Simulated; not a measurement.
**k-point convergence of GW for BN (honeycomb monolayer)**

Wanted: mesh convergence of the gap correction in BN (honeycomb monolayer).

Calculated with an electronic-structure code; G0W0 on PBE, plane waves, PAW.

Most raw output is cut from this account.

## (1) The structure

The cell holds 2 atoms: 1 B and 1 N. Cell: a = 2.512 Å, b = 2.512 Å, c = 23.200 Å, α = 90.0°, β = 90.0°, γ = 120.0°. Vacuum lies along c.

The structure was relaxed with PBE. The runs that relaxed it are not among those shown. The default PAW set here is soft_2. Its files were made with PBE. The Coulomb interaction is cut off across the vacuum.

## (2) The 3×3×1 mesh

Now the one-shot GW correction: screening in the RPA, then the self-energy of the levels asked for.

The input, input.yaml:

```yaml
crystal:
  lattice:
    - [2.511967239, 0.0, 0.0]
    - [-1.2559836195, 2.1754274424, 0.0]
    - [0.0, 0.0, 23.2]
  atoms:
    - { symbol: B, position: [0.3333333333, 0.6666666667, 0.4999995867] }
    - { symbol: "N", position: [0.6666666667, 0.3333333333, 0.5000004133] }
  periodic: [true, true, false]
kpoints:
  mp_grid: { grid: [3, 3, 1] }
hamiltonian:
  xc: pbe
scf:
  occupations: { method: fixed }
gw:
  n_empty_bands: 154
  ecut_chi: 66.0
  qp_bands: [v2, c2]
  qp_kpoints: band_edges
  screening: { model: contour_deformation }
```

Launch:

```
dft run input.yaml --threads 3 --pin off --max-ram 92160MiB --backend cuda --events-out ev --progress --plain --runs-dir out --devices 1 --max-vram 13GiB
```

Elapsed: 6.4 s, on 1 × NVIDIA H100 80GB HBM3 (shared by 6 runs) with 3 threads of AMD EPYC 7R13 (Zen 3), shared host; peak memory 1 GiB.

Numbers from this step:

- bands summed: 158
- plane waves in the screening matrix: 169
- q-points in the mesh: 9
- G0W0 gap on the mesh: 5.966 eV
- k of the valence top: 0.3333, 0.3333, 0
- k of the conduction bottom: 0, 0, 0
- starting gap on the mesh: 4.619 eV
- Z at the valence top: 0.7733
- Z at the conduction bottom: 0.8894
- least direct G0W0 gap on the computed points: 6.921 eV

The gap on the mesh goes from 4.62 eV to 5.97 eV, a correction of +1.35 eV, though a band edge has moved to another state.

## (3) The 6×6×1 mesh

Only the mesh changes. It samples the long-range screening, which converges on its own terms.

input.yaml: that of step 2 with these lines changed.

```diff
@@ -10,3 +10,3 @@
 kpoints:
-  mp_grid: { grid: [3, 3, 1] }
+  mp_grid: { grid: [6, 6, 1] }
 hamiltonian:
```

Elapsed: 14 s, on 1 × NVIDIA H100 80GB HBM3 (shared by 6 runs) with 3 threads; peak memory 1.1 GiB; 12 s of CPU time.

Numbers from this step:

* bands summed: 158
* plane waves in the screening matrix: 169
* q-points in the mesh: 36
* G0W0 gap on the mesh: 6.310 eV
* k of the valence top: 0.3333, 0.3333, 0
* k of the conduction bottom: 0, 0, 0
* starting gap on the mesh: 4.666 eV
* Z at the valence top: 0.7942
* Z at the conduction bottom: 0.9033
* least direct G0W0 gap on the computed points: 7.243 eV

Against the run with 3×3×1 mesh, 154 empty bands, screening to 66 eV, the gap moves by +0.34 eV, while the start moved by +0.05 eV.

## (4) The 12×12×1 mesh

input.yaml: that of step 3 with these lines changed.

```diff
@@ -10,3 +10,3 @@
 kpoints:
-  mp_grid: { grid: [6, 6, 1] }
+  mp_grid: { grid: [12, 12, 1] }
 hamiltonian:
```

It took 34 s on 1 × NVIDIA H100 80GB HBM3 (shared by 6 runs) with 3 threads; peak memory 1.2 GiB.

Numbers from this step:

| Item | Value |
| --- | --- |
| bands summed | 158 |
| plane waves in the screening matrix | 169 |
| G0W0 gap on the mesh | 6.311 eV |
| k of the valence top | 0.3333, 0.3333, 0 |
| k of the conduction bottom | 0, 0, 0 |
| starting gap on the mesh | 4.665 eV |
| least direct G0W0 gap on the computed points | 7.229 eV |

Against the run with 6×6×1 mesh, 154 empty bands, screening to 66 eV, the gap moves by +0.001 eV.

## (5) The 18×18×1 mesh

input.yaml: that of step 4 with these lines changed.

```diff
@@ -10,3 +10,3 @@
 kpoints:
-  mp_grid: { grid: [12, 12, 1] }
+  mp_grid: { grid: [18, 18, 1] }
 hamiltonian:
```

The job ended after 66 s (1 × NVIDIA H100 80GB HBM3 (shared by 6 runs) with 3 threads; peak memory 1.5 GiB; 2 min of CPU time).

Numbers from this step:

```
bands summed                                 : 158
plane waves in the screening matrix          : 169
G0W0 gap on the mesh                         : 6.311 eV
k of the valence top                         : 0.3333, 0.3333, 0
k of the conduction bottom                   : 0, 0, 0
starting gap on the mesh                     : 4.665 eV
least direct G0W0 gap on the computed points : 7.225 eV
```

Against the run with 12×12×1 mesh, 154 empty bands, screening to 66 eV, the gap moves by −0.0001 eV.

## (6) The meshes together

Times are wall times on 1 × NVIDIA H100 80GB HBM3 (shared by 6 runs) with 3 threads of AMD EPYC 7R13 (Zen 3), shared host, good to a factor of about two.

| mesh | points | irreducible | start (eV) | G0W0 (eV) | shift (eV) | mean of 1 + 4πα/V (set by the cell height) | time |
| --- | --- | --- | --- | --- | --- | --- | --- |
| 3×3×1 | 9 | 3 | 4.619 | 5.966 | +1.347 | 1.45 | 6.4 s |
| 6×6×1 | 36 | 7 | 4.666 | 6.310 | +1.644 | 1.37 | 14 s |
| 12×12×1 | 144 | 19 | 4.665 | 6.311 | +1.646 | 1.38 | 34 s |
| 18×18×1 | 324 | 37 | 4.665 | 6.311 | +1.646 | 1.38 | 66 s |

## (7) What came out

```yaml
3x3x1: 5.966 eV (shift +1.347)
6x6x1: 6.310 eV (shift +1.644)
12x12x1: 6.311 eV (shift +1.646)
18x18x1: 6.311 eV (shift +1.646)
settings: PBE start, 154 empty bands, 66 eV
```

In words: The shift is +1.35 eV on 3×3×1 and +1.65 eV on 18×18×1; the last step moves it by −0.0001 eV. The mean of 1 + 4πα/V (set by the cell height) ranges from 1.37 to 1.45 and ends at 1.38. On 18×18×1 the states that bound the G0W0 gap lie 4.696 eV apart in the start, so part of the shift is a change of edge. From 9 to 324 points the time grows 10-fold. Bands and cutoff are modest here, so the values stand off the basis limit.

[Paths, hosts, dates, memory and timing lines, banners, echoed tables and standing remarks are left out of the program output.]

[Logs are printed without paths, hosts, clocks, repeated set-up lines and the standing remarks that a program may print on its own settings, such as how far it seeks lower states.]

[Runs of the session that timed out or met a known fault of the program may be left out.]

[Cells called generated may have been cut or substituted from an entry of the Crystallography Open Database or the Materials Project.]

[Hosts, paths, dates, database ids (printed as entryN), source tags and the programs' standing remarks are cut or masked in the printed files.]
